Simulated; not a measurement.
# 1T-FeBrI bilayer (AA) in a perpendicular field, part 2 of 4

What dipole does a perpendicular field induce in the 1T-FeBrI bilayer (AA)? A positive field points along +c.

Plane-wave DFT, PBE-D3(BJ), built-in PAW (the session's first sound run).

So far. Step 2 (Relaxation): The lattice constant a goes from 3.576 to 3.827 Å.

### Step 3. Atoms held, field 0

A sawtooth potential applies the field, turning back in the middle of the vacuum. With the dipole correction the typed value is the field outside the slab. The induced dipole is small, so the SCF threshold is tight.

The cell differs from the one that the last finished run ended in (c 49.644 → 27.509 Å).

input.yaml

```yaml
crystal:
  lattice:
    - [3.8273473779, 0.0, 0.0]
    - [-1.9136736889, 3.3145800583, 0.0]
    - [0.0, 0.0, 27.5090541369]
  atoms:
    - { symbol: I, position: [0.6666666667, 0.3333333333, 0.327165011], spin: 0.18 }
    - { symbol: Fe, position: [0.0, 0.0, 0.3883432774], spin: 3.41 }
    - { symbol: Br, position: [0.3333333333, 0.6666666667, 0.4406555916], spin: 0.14 }
    - { symbol: I, position: [0.6666666667, 0.3333333333, 0.5593674821], spin: -0.18 }
    - { symbol: Fe, position: [0.0, 0.0, 0.6204070477], spin: -3.43 }
    - { symbol: Br, position: [0.3333333333, 0.6666666667, 0.672834989], spin: -0.15 }
magnetization:
  spin_polarized: true
kpoints:
  mp_grid: { grid: [18, 18, 1] }
  band_path:
    path: [[0, 0, 0], [0.5, 0, 0], [0.33333333, 0.33333333, 0], [0, 0, 0]]
    npoints: 16
hamiltonian:
  xc: pbe
  dispersion: d3bj
scf:
  occupations: { method: fermi_dirac, width: 0.02585 }
  convergence: { dr2_threshold: 1.0e-10 }
efield:
  axis: 3
  dipole_correction: true
  ramp_position: 0.97
  ramp_width: 0.06
  amplitude: 0
output:
  dos: { projected: true, e_range: [-6, 5] }
  bader: true
  write_potential: true
  write_density: true
  volumetric_format: npy
  elf: true
```

On the command line:

```bash
$ dft run input.yaml --threads 4 --pin off --max-ram 12288MiB --backend cpu --events-out ev --progress --plain --runs-dir out
```

Numbers of over 12 decimals in the logs are rounded to 6 here.

The program printed:

```text
[...]
Crystal: 6 atoms, lattice volume = 348.981 Å³
Basis set: ecut = 420 eV, 6775 PW (Γ)
Bands: 53, of which v1, the nominal top of the filled ones, is band 40 counted from 1 (39 counted from 0)
Symmetry: 6 space group operations
k-points: 37 of 324 (time reversal used)
[...]
Starting moments: Σ|m| = 7.49 μB on 6 of 6 sites
[...]
SCF iter   1: F=—  HF=-29554.564186 eV  |F-HF|=—  |Δ(HF+E_count)|=         —  Δρ=1.52e-2 (↑1.52e-2 ↓1.50e-2)  dr2=7.89e-1  dr2_m=5.49e-1  M=-0.002 μB ∫|m|=7.964 μB  β_m=0.30  ethr=9.51e-4  p=-0.000 e·Å  D=-6.03e-6 V/Å  ΔV_dip=0.00 eV  dr2_dipole=1.43e-2  V_vac-E_F(+/−)=4.95/4.95 eV  ⟨swp⟩=3.8  Hψ=25817  notcnv=0  defer=4
[...]
efield: sawtooth ramp at fractional position 0.9700 (set: `efield.ramp_position`, or a place that a band, a saddle search or an elastic batch's reference lends), width 0.0600; the density the first Hamiltonian is built on has a dipole p = -0.000 e·Å; the dipole correction subtracts the counter field D = -6.03e-6 V/Å, which shifts the + side's vacuum level by +0.00 eV against the − side's; the planar-averaged density in the ramp window peaks in size at 1.6e-5 e/Å³
[...]
SCF iter   2: F=—  HF=-29555.366416 eV  |F-HF|=—  |Δ(HF+E_count)|=   8.02e-1  Δρ=1.01e-2 (↑1.01e-2 ↓1.01e-2)  dr2=1.18e-1  dr2_m=2.76e-1  M=-0.015 μB ∫|m|=7.973 μB  β_m=0.48  ethr=9.51e-4  p=-0.016 e·Å  D=-8.29e-3 V/Å  ΔV_dip=0.23 eV  dr2_dipole=6.66e-4  V_vac-E_F(+/−)=4.73/4.50 eV  ⟨swp⟩=4.2  Hψ=7796  notcnv=0  defer=135
density mixer auto → msr1: a metal under ldos (density of states about μ 1.20 of a free-electron gas's, 72 screened modes)
SCF iter   3: F=—  HF=-29556.204175 eV  |F-HF|=—  |Δ(HF+E_count)|=   8.38e-1  Δρ=3.91e-3 (↑3.91e-3 ↓3.87e-3)  dr2=6.58e-2  dr2_m=2.51e-2  M=-0.027 μB ∫|m|=7.988 μB  β_m=0.64  ethr=1.47e-4  p=-0.020 e·Å  D=-1.05e-2 V/Å  ΔV_dip=0.29 eV  dr2_dipole=3.38e-4  V_vac-E_F(+/−)=4.88/4.59 eV  ⟨swp⟩=3.7  Hψ=8219  notcnv=0  defer=475
[...]
SCF iter  16: F=-29556.300485 eV  HF=-29556.300485 eV  |F-HF|=6.55e-11  |Δ(HF+E_count)|=  5.82e-11  Δρ=4.93e-8 (↑4.93e-8 ↓4.78e-8)  dr2=7.35e-11  dr2_m=3.58e-12  M=-0.040 μB ∫|m|=8.002 μB  ethr=1.00e-12  p=-0.031 e·Å  D=-1.63e-2 V/Å  ΔV_dip=0.45 eV  dr2_dipole=1.97e-11  V_vac-E_F(+/−)=5.21/4.76 eV  ⟨swp⟩=13.3  Hψ=17054  notcnv=0
[...]
SCF 1 converged in 16 iterations: F = -29556.300485 eV  dr2 = 7.35e-11
[...]
NSCF: frozen V_eff on 49 k-points
efield: sawtooth ramp at fractional position 0.9700 (kept from the solve that this one continues, or follows in the run), width 0.0600; the density the first Hamiltonian is built on has a dipole p = -0.031 e·Å; the dipole correction subtracts the counter field D = -1.63e-2 V/Å, which shifts the + side's vacuum level by +0.45 eV against the − side's; the planar-averaged density in the ramp window peaks in size at 1.5e-5 e/Å³
SCF converged after 16 iterations
Magnetization: -0.0397 μB (39.9801 up, 40.0199 down)
Absolute magnetization: 8.0023 μB (∫|ρ↑−ρ↓|, with the PAW one-centre terms)
[...]
Per-site moments (μB) at R_I (Å): [(0.176104, 1.145771), (3.410406, 1.087762), (0.135589, 1.087762), (-0.180403, 1.144818), (-3.431655, 1.088479), (-0.145900, 1.088479)]
Free energy (F): -29556.300485 eV
[...]
Internal energy: -29556.290385 eV  (E = F + TS)
E sigma→0 (E₀):  -29556.295435 eV
Entropy (-TS):   -0.010100 eV (-1.683 meV/atom)
Fermi energy:    0.888028 eV
Dipole field:    D = -0.016252 V/Å  (p = -0.031344 e·Å, saw-weighted, corrected)
Work function:   Φ+ = 5.2105 eV   Φ− = 4.7635 eV
Levels:          The Fermi level and band energies are counted from a zero that moves with the ramp; work functions are not
[...]
--- Band table (eV; the first three rows and the last of 74) ---
  k-point 0 ↑: bands = [... 36 lower, -0.2723, 0.5541, 0.5541, 0.5911, 0.5911, 1.1785, 2.4630, 2.4630, ... 9 higher]
  k-point 1 ↑: bands = [... 36 lower, -0.3422, 0.3979, 0.5271, 0.6212, 0.6447, 1.2179, 2.3706, 2.4432, ... 9 higher]
  k-point 2 ↑: bands = [... 36 lower, -0.5067, 0.0247, 0.4571, 0.6467, 0.7609, 1.2988, 2.1842, 2.3932, ... 9 higher]
  k-point 36 ↓: bands = [... 36 lower, -1.6230, -0.5836, -0.1650, 1.0142, 1.0870, 1.2376, 1.9473, 2.2657, ... 9 higher]
--- Bader charges: 6 sites ---
  site symbol  charge [e]  shift [e]    m [muB]
     0      I     -0.4190     0.0010     0.2893
     1     Fe      0.9568     0.0023     3.4764
     2     Br     -0.5606     0.0013     0.1884
     3      I     -0.3972     0.0010    -0.2850
     4     Fe      0.9674     0.0023    -3.4976
     5     Br     -0.5475     0.0013    -0.2111
  estimated error of the sums over rays = 4.8e-4 e
```

Run time: 2.1 min. Hardware: 4 threads of Arm Neoverse V1, shared host; peak memory 1.8 GiB.

Reading the cycles: dr2 is the Hartree energy of the density residual (eV), the measure of convergence; HF is the Harris–Foulkes estimate of the energy, which meets the free energy F at convergence.

This step gave:

| Item | Value |
| --- | --- |
| energy at zero smearing | -29556.2954 eV |
| total moment | -0.03970 μB |
| site moments | 0.1761, 3.410, 0.1356, -0.1804, -3.432, -0.1459 μB |
| work function, upper face | 5.211 eV |
| work function, lower face | 4.763 eV |
| dipole along the normal | -0.03134 e·Å |
| step between the vacuum levels | 0.4471 eV |

Running mean over a fixed 2.7 Å (it still follows the layers) of the planar mean; the ramp of the sawtooth is left out. Table of electron's electrostatic potential energy less the Fermi level by z:

```tsv
z (Å)	electron's electrostatic potential energy less the Fermi level (eV)
3.5	4.76
4.0	4.76
4.5	4.76
5.0	4.76
5.5	4.75
6.0	4.70
6.5	4.49
7.0	3.67
7.5	2.33
8.0	0.966
8.5	-0.532
9.0	-2.09
9.5	-3.78
10.0	-4.44
10.5	-5.12
11.0	-6.15
11.5	-6.22
12.0	-4.58
12.5	-2.59
13.0	-1.10
13.5	0.322
14.0	1.15
14.5	0.521
15.0	-0.841
15.5	-2.48
16.0	-4.02
16.5	-4.49
17.0	-5.33
17.5	-6.24
18.0	-5.86
18.5	-3.95
19.0	-1.95
19.5	-0.0360
20.0	2.53
20.5	4.50
21.0	5.07
21.5	5.18
22.0	5.20
22.5	5.21
23.0	5.21
23.5	5.21
24.0	5.21
```

The density of states has structure finer than the step of the table below, so its rows give means over 0.25 eV, whole bins alone (the curve runs from -6 to 1.99 eV). Peaks (eV: height): total -4.980: 17.0, -4.350: 17.4, -4.290: 18.5, -3.020: 25.7, -2.770: 15.9, 0.200: 22.6, 0.530: 27.1; up -4.980: 12.4, -4.370: 12.1, -4.290: 8.04, -3.020: 13.6, -2.750: 11.3, 0.200: 9.00, 0.530: 8.73; down -4.920: 9.03, -4.290: 10.4, -3.630: 10.00, -3.020: 12.1, 0.200: 13.6, 0.530: 18.3, 1.420: 8.40.

Table of density of states by energy, zero at the Fermi level; means over each step; values in states/eV a cell:

```tsv
energy (eV)	total	up	down
-5.75	1.53	0.817	0.710
-5.50	4.16	2.00	2.15
-5.25	5.12	2.27	2.85
-5.00	8.46	4.61	3.85
-4.75	5.49	1.93	3.55
-4.50	7.75	4.84	2.91
-4.25	11.5	5.39	6.12
-4.00	4.11	1.87	2.24
-3.75	4.87	2.01	2.86
-3.50	8.70	4.19	4.52
-3.25	11.4	5.96	5.43
-3.00	13.5	7.02	6.49
-2.75	10.6	5.42	5.20
-2.50	9.16	4.63	4.53
-2.25	6.47	3.26	3.21
-2.00	4.07	1.91	2.16
-1.75	2.12	1.22	0.906
-1.50	1.95	1.16	0.793
-1.25	4.93	2.43	2.50
-1.00	5.22	2.51	2.72
-0.75	3.15	1.54	1.61
-0.50	1.49	0.653	0.836
-0.25	5.75	2.83	2.92
0.00	4.85	2.41	2.43
0.25	5.10	2.20	2.90
0.50	7.76	3.21	4.55
0.75	0	0	0
1.00	3.19	1.73	1.46
1.25	7.23	3.71	3.52
1.50	5.61	2.80	2.81
1.75	0	0	0
```

Projected DOS per atom over height of the atomic layer and energy from the Fermi level. Layers: I Fe Br I Fe Br from below.

Ten even steps from '_' (0.00 states/eV) to '@' (3.28 states/eV), each cell a mean:
```
____________
..**__..**__
__++____++__
____________
__%%____@@__
__%%____%%__
__==____==__
::..__::..__
--::..--::..
::........__
..__....__..
--::::==::::
++**--++++--
++@@::==@@==
--****--##**
----==::::--
..::::::--::
::##++::**++
--..==--::++
--::++--..--
....--::..::
____________
```
Columns: height of the atomic layer (Å) from 9 to 18.5 (not evenly spaced); rows upwards: energy from the Fermi level (eV) from -5.96 to 1.96.

Projected DOS per atom, spin up over height of the atomic layer and energy from the Fermi level. Layers: I Fe Br I Fe Br from below.

Values in states/eV, 22 rows by 6 columns, each cell a mean:
```
0.00 0.00 0.00 0.00 0.00 0.00
0.00 0.00 0.00 0.49 2.23 0.32
0.00 0.00 0.00 0.29 1.80 0.23
0.00 0.00 0.00 0.01 0.32 0.01
0.00 0.00 0.00 0.09 3.28 0.06
0.00 0.00 0.00 0.12 2.68 0.09
0.21 0.06 0.03 0.03 1.37 0.03
0.76 0.33 0.22 0.00 0.00 0.00
0.97 0.78 0.55 0.05 0.02 0.01
0.51 0.56 0.40 0.22 0.07 0.05
0.18 0.15 0.35 0.47 0.11 0.15
0.36 0.59 0.51 0.90 0.21 0.23
0.53 1.75 0.61 1.28 0.29 0.47
0.55 2.93 0.43 0.82 0.36 0.87
0.57 1.84 0.41 0.64 0.37 1.80
0.57 0.81 0.35 0.44 0.13 0.83
0.44 0.68 0.27 0.17 0.08 0.52
0.61 2.26 1.26 0.44 0.08 0.58
0.24 0.37 0.36 0.65 0.20 0.88
0.75 0.54 1.18 0.51 0.26 0.56
0.40 0.41 0.69 0.23 0.11 0.18
0.18 0.17 0.25 0.01 0.00 0.00
```
Columns: height of the atomic layer (Å) from 9 to 18.5 (not evenly spaced); rows upwards: energy from the Fermi level (eV) from -5.96 to 1.96.

Projected DOS per atom, spin down over height of the atomic layer and energy from the Fermi level. Layers: I Fe Br I Fe Br from below.

Values in states/eV, 22 rows by 6 columns, each cell a mean:
```
0.00 0.00 0.00 0.00 0.00 0.00
0.47 2.20 0.30 0.00 0.00 0.00
0.27 1.86 0.24 0.01 0.00 0.00
0.01 0.29 0.01 0.00 0.00 0.00
0.08 2.88 0.06 0.00 0.00 0.00
0.13 2.94 0.09 0.00 0.00 0.00
0.03 1.52 0.03 0.24 0.06 0.04
0.00 0.00 0.00 0.80 0.37 0.27
0.03 0.03 0.02 1.08 0.85 0.64
0.20 0.07 0.06 0.39 0.37 0.26
0.35 0.10 0.08 0.16 0.13 0.37
0.77 0.18 0.23 0.44 0.63 0.67
1.33 0.26 0.49 0.54 1.53 0.65
1.12 0.34 0.53 0.52 2.86 0.46
0.54 0.36 1.57 0.48 2.02 0.38
0.63 0.18 1.14 0.49 0.80 0.34
0.20 0.08 0.56 0.49 0.92 0.41
0.26 0.06 0.39 0.43 2.14 1.16
0.81 0.20 1.01 0.50 0.69 0.82
0.41 0.25 0.71 0.61 0.36 0.70
0.21 0.16 0.37 0.48 0.40 0.53
0.00 0.00 0.01 0.16 0.13 0.15
```
Columns: height of the atomic layer (Å) from 9 to 18.5 (not evenly spaced); rows upwards: energy from the Fermi level (eV) from -5.96 to 1.96.

Deep bands are left out, so band numbers here count from the lowest band kept and differ from the log's. The electronic bands at the labelled points (eV, zero at the Fermi level; # counts the bands kept):

```tsv
point	up #16	up #18	up #19	up #20	down #16	down #18	down #19	down #20
Γ	-0.33	-0.30	-0.30	0.29	-0.32	-0.31	-0.31	0.28
halfway	-1.41	-0.29	0.12	0.54	-1.37	-0.31	0.10	0.52
M	-1.06	-0.39	0.21	0.50	-1.01	-0.41	0.21	0.50
halfway	-1.29	-0.07	0.22	0.45	-1.24	-0.09	0.21	0.44
K	-1.56	0.14	0.22	0.36	-1.47	0.13	0.20	0.35
halfway	-1.31	-0.09	0.08	0.55	-1.21	-0.10	0.06	0.53
Γ	-0.33	-0.30	-0.30	0.29	-0.32	-0.31	-0.31	0.28
```

Spin density in the ca plane at fractional y = 0.000, with atoms of Fe within 0.2 Å of it.

Ten even steps from '0' (-5.9 e/Å³) to '9' (6.8 e/Å³), each cell a mean:
```
44444444444444444456864444444444444431134444
44444444444444444444544444444444444444444444
44444444444444444444444444444444444444444444
44444444444444444444444444444444444444444444
44444444444444444444444444444444444444444444
44444444444444444444444444444444444444444444
44444444444444444444444444444444444444444444
44444444444444444444444444444444444444444444
44444444444444444445654444444444444443344444
44444444444444444457964444444444444430034444
```
Columns run along c (16.0 Å, from fractional 0.12 to 0.71 of the cell), rows up along a (3.8 Å). Atoms in or near the plane, at fractional coordinates: Fe at (0.39, 0.00), Fe at (0.62, 0.00).

Electrostatic potential energy in the ca plane at fractional y = 0.000, with atoms of Fe within 0.2 Å of it. With pseudopotentials it is smooth inside the atoms' cores, unlike the true potential.

Values in eV, 6 rows by 16 columns, each cell a mean:
```
  6   6   6   6   5   4 -11 -40  -5   5   5   5   0 -35 -21   4
  6   6   6   6   5   2   0  -6   1   4   5   3   1  -5  -2   3
  6   6   6   6   4  -4   0   3   1   2   5  -1  -3   3   2   1
  6   6   6   6   4  -2   0   2   1   3   5   0  -2   2   2   1
  6   6   6   6   5   3  -2 -16   0   5   5   4   1 -13  -6   4
  6   6   6   6   5   4 -15 -44  -8   5   5   5   0 -40 -26   4
```
Columns run along c (16.0 Å, from fractional 0.12 to 0.71 of the cell; values clipped at the 3rd and 97th percentile), rows up along a (3.8 Å). Atoms in or near the plane, at fractional coordinates: Fe at (0.39, 0.00), Fe at (0.62, 0.00).

Valence density in the ca plane at fractional y = 0.000, with atoms of Fe within 0.2 Å of it. It is the smooth field of the valence electrons, not physical close to the nuclei.

Values in e/Å³, 6 rows by 16 columns, each cell a mean:
```
 0  0  0  0  0  0  1  9  0  0  0  0  0  8  3  0
 0  0  0  0  0  0  0  0  0  0  0  0  0  0  0  0
 0  0  0  0  0  0  0  0  0  0  0  0  0  0  0  0
 0  0  0  0  0  0  0  0  0  0  0  0  0  0  0  0
 0  0  0  0  0  0  0  1  0  0  0  0  0  1  0  0
 0  0  0  0  0  0  1 15  0  0  0  0  0 12  5  0
```
Columns run along c (16.0 Å, from fractional 0.12 to 0.71 of the cell), rows up along a (3.8 Å). Atoms in or near the plane, at fractional coordinates: Fe at (0.39, 0.00), Fe at (0.62, 0.00).

The work function of the upper face is 5.21 eV.

### Step 4. Single point, field 0.1 V/Å

Changes to input.yaml since step 3:

```diff
@@ -28,8 +28,6 @@
   dipole_correction: true
-  ramp_position: 0.97
-  ramp_width: 0.06
-  amplitude: 0
+  ramp_position: 0.96
+  ramp_width: 0.0731
+  amplitude: 0.1
 output:
-  dos: { projected: true, e_range: [-6, 5] }
-  bader: true
   write_potential: true
@@ -37,2 +35 @@
   volumetric_format: npy
-  elf: true
```

The program printed:

```text
[...]
Crystal: 6 atoms, lattice volume = 348.981 Å³
Basis set: ecut = 420 eV, 6775 PW (Γ)
Bands: 53, of which v1, the nominal top of the filled ones, is band 40 counted from 1 (39 counted from 0)
Symmetry: 6 space group operations
k-points: 37 of 324 (time reversal used)
[...]
Starting moments: Σ|m| = 7.49 μB on 6 of 6 sites
[...]
k-point 1 ↑: bands = [... 36 lower, -0.3384, 0.3850, 0.5140, 0.6216, 0.6451, 1.2181, 2.3698, 2.4422, ... 9 higher]
  k-point 2 ↑: bands = [... 36 lower, -0.5038, 0.0127, 0.4441, 0.6472, 0.7617, 1.2993, 2.1836, 2.3921, ... 9 higher]
  k-point 36 ↓: bands = [... 36 lower, -1.6261, -0.5791, -0.1618, 1.0097, 1.0814, 1.2347, 1.9448, 2.2624, ... 9 higher]
[key lines of the parts left out:]
SCF converged after 16 iterations
Magnetization: -0.0528 μB (39.9736 up, 40.0264 down)
Free energy (F): -29556.301338 eV
Fermi energy:    0.885668 eV
Dipole field:    D = 0.025107 V/Å  (p = 0.048421 e·Å, saw-weighted, corrected)
```

Run time: 1.9 min. Hardware: 4 threads; peak memory 1.8 GiB; 7.3 min of CPU time.

The dipole is 0.0484 e·Å, 0.0798 e·Å from its value without field.

### Step 5. Atoms held, field -0.1 V/Å

Changes to input.yaml since step 4:

```diff
@@ -30,3 +30,3 @@
   ramp_width: 0.0731
-  amplitude: 0.1
+  amplitude: -0.1
 output:
```

The program printed:

```text
[...]
Crystal: 6 atoms, lattice volume = 348.981 Å³
Basis set: ecut = 420 eV, 6775 PW (Γ)
Bands: 53, of which v1, the nominal top of the filled ones, is band 40 counted from 1 (39 counted from 0)
Symmetry: 6 space group operations
k-points: 37 of 324 (time reversal used)
[...]
Starting moments: Σ|m| = 7.49 μB on 6 of 6 sites
[...]
k-point 1 ↑: bands = [... 36 lower, -0.3434, 0.4133, 0.5427, 0.6233, 0.6467, 1.2201, 2.3739, 2.4466, ... 9 higher]
  k-point 2 ↑: bands = [... 36 lower, -0.5071, 0.0393, 0.4726, 0.6486, 0.7626, 1.3009, 2.1873, 2.3967, ... 9 higher]
  k-point 36 ↓: bands = [... 36 lower, -1.6174, -0.5854, -0.1657, 1.0212, 1.0950, 1.2430, 1.9523, 2.2715, ... 9 higher]
[key lines of the parts left out:]
SCF converged after 17 iterations
Magnetization: -0.0266 μB (39.9867 up, 40.0133 down)
Free energy (F): -29556.307608 eV
Fermi energy:    0.892829 eV
Dipole field:    D = -0.057601 V/Å  (p = -0.111089 e·Å, saw-weighted, corrected)
```

Run time: 1.9 min. Hardware: 4 threads; peak memory 1.8 GiB; 7.6 min of CPU time.

The dipole is -0.111 e·Å, -0.0797 e·Å from its value without field.

### Step 6. Atoms held, field 0.2 V/Å

Changes to input.yaml since step 5:

```diff
@@ -30,3 +30,3 @@
   ramp_width: 0.0731
-  amplitude: -0.1
+  amplitude: 0.2
 output:
```

The program printed:

```text
[...]
Crystal: 6 atoms, lattice volume = 348.981 Å³
Basis set: ecut = 420 eV, 6775 PW (Γ)
Bands: 53, of which v1, the nominal top of the filled ones, is band 40 counted from 1 (39 counted from 0)
Symmetry: 6 space group operations
k-points: 37 of 324 (time reversal used)
[...]
Starting moments: Σ|m| = 7.49 μB on 6 of 6 sites
[...]
k-point 1 ↑: bands = [... 36 lower, -0.3368, 0.3699, 0.4988, 0.6198, 0.6434, 1.2161, 2.3668, 2.4391, ... 9 higher]
  k-point 2 ↑: bands = [... 36 lower, -0.5031, -0.0015, 0.4291, 0.6456, 0.7603, 1.2976, 2.1807, 2.3889, ... 9 higher]
  k-point 36 ↓: bands = [... 36 lower, -1.6313, -0.5767, -0.1608, 1.0031, 1.0738, 1.2297, 1.9401, 2.2570, ... 9 higher]
[key lines of the parts left out:]
SCF converged after 17 iterations
Magnetization: -0.0659 μB (39.9670 up, 40.0330 down)
Free energy (F): -29556.310170 eV
Fermi energy:    0.881114 eV
Dipole field:    D = 0.066482 V/Å  (p = 0.128218 e·Å, saw-weighted, corrected)
```

Wall time 1.9 min (4 threads); peak memory 1.8 GiB.

The dipole is 0.128 e·Å, 0.160 e·Å from its value without field.

### Step 7. Single point, field -0.2 V/Å

Changes to input.yaml since step 6:

```diff
@@ -30,3 +30,3 @@
   ramp_width: 0.0731
-  amplitude: 0.2
+  amplitude: -0.2
 output:
```

The program printed:

```text
[...]
Crystal: 6 atoms, lattice volume = 348.981 Å³
Basis set: ecut = 420 eV, 6775 PW (Γ)
Bands: 53, of which v1, the nominal top of the filled ones, is band 40 counted from 1 (39 counted from 0)
Symmetry: 6 space group operations
k-points: 37 of 324 (time reversal used)
[...]
Starting moments: Σ|m| = 7.49 μB on 6 of 6 sites
[...]
k-point 1 ↑: bands = [... 36 lower, -0.3468, 0.4267, 0.5562, 0.6233, 0.6466, 1.2202, 2.3750, 2.4479, ... 9 higher]
  k-point 2 ↑: bands = [... 36 lower, -0.5096, 0.0517, 0.4859, 0.6484, 0.7622, 1.3007, 2.1882, 2.3981, ... 9 higher]
  k-point 36 ↓: bands = [... 36 lower, -1.6139, -0.5893, -0.1685, 1.0261, 1.1008, 1.2463, 1.9552, 2.2751, ... 9 higher]
[key lines of the parts left out:]
SCF converged after 17 iterations
Magnetization: -0.0135 μB (39.9932 up, 40.0068 down)
Free energy (F): -29556.322704 eV
Fermi energy:    0.895447 eV
Dipole field:    D = -0.098944 V/Å  (p = -0.190823 e·Å, saw-weighted, corrected)
```

Elapsed: 1.9 min, on 4 threads; peak memory 1.8 GiB; 7.6 min of CPU time.

The dipole is -0.191 e·Å, -0.159 e·Å from its value without field.

[end of part 2 of 4]

[Logs are printed without paths, hosts, clocks, repeated set-up lines and the standing remarks that a program may print on its own settings, such as how far it seeks lower states.]

[Hosts, paths, dates, database ids (printed as entryN), source tags and the programs' standing remarks are cut or masked in the printed files.]

[Maps of the electrostatic potential energy from the program leave out the sawtooth potential of an applied field or a dipole correction, so their vacuum need not be flat; planar profiles and work functions include it.]
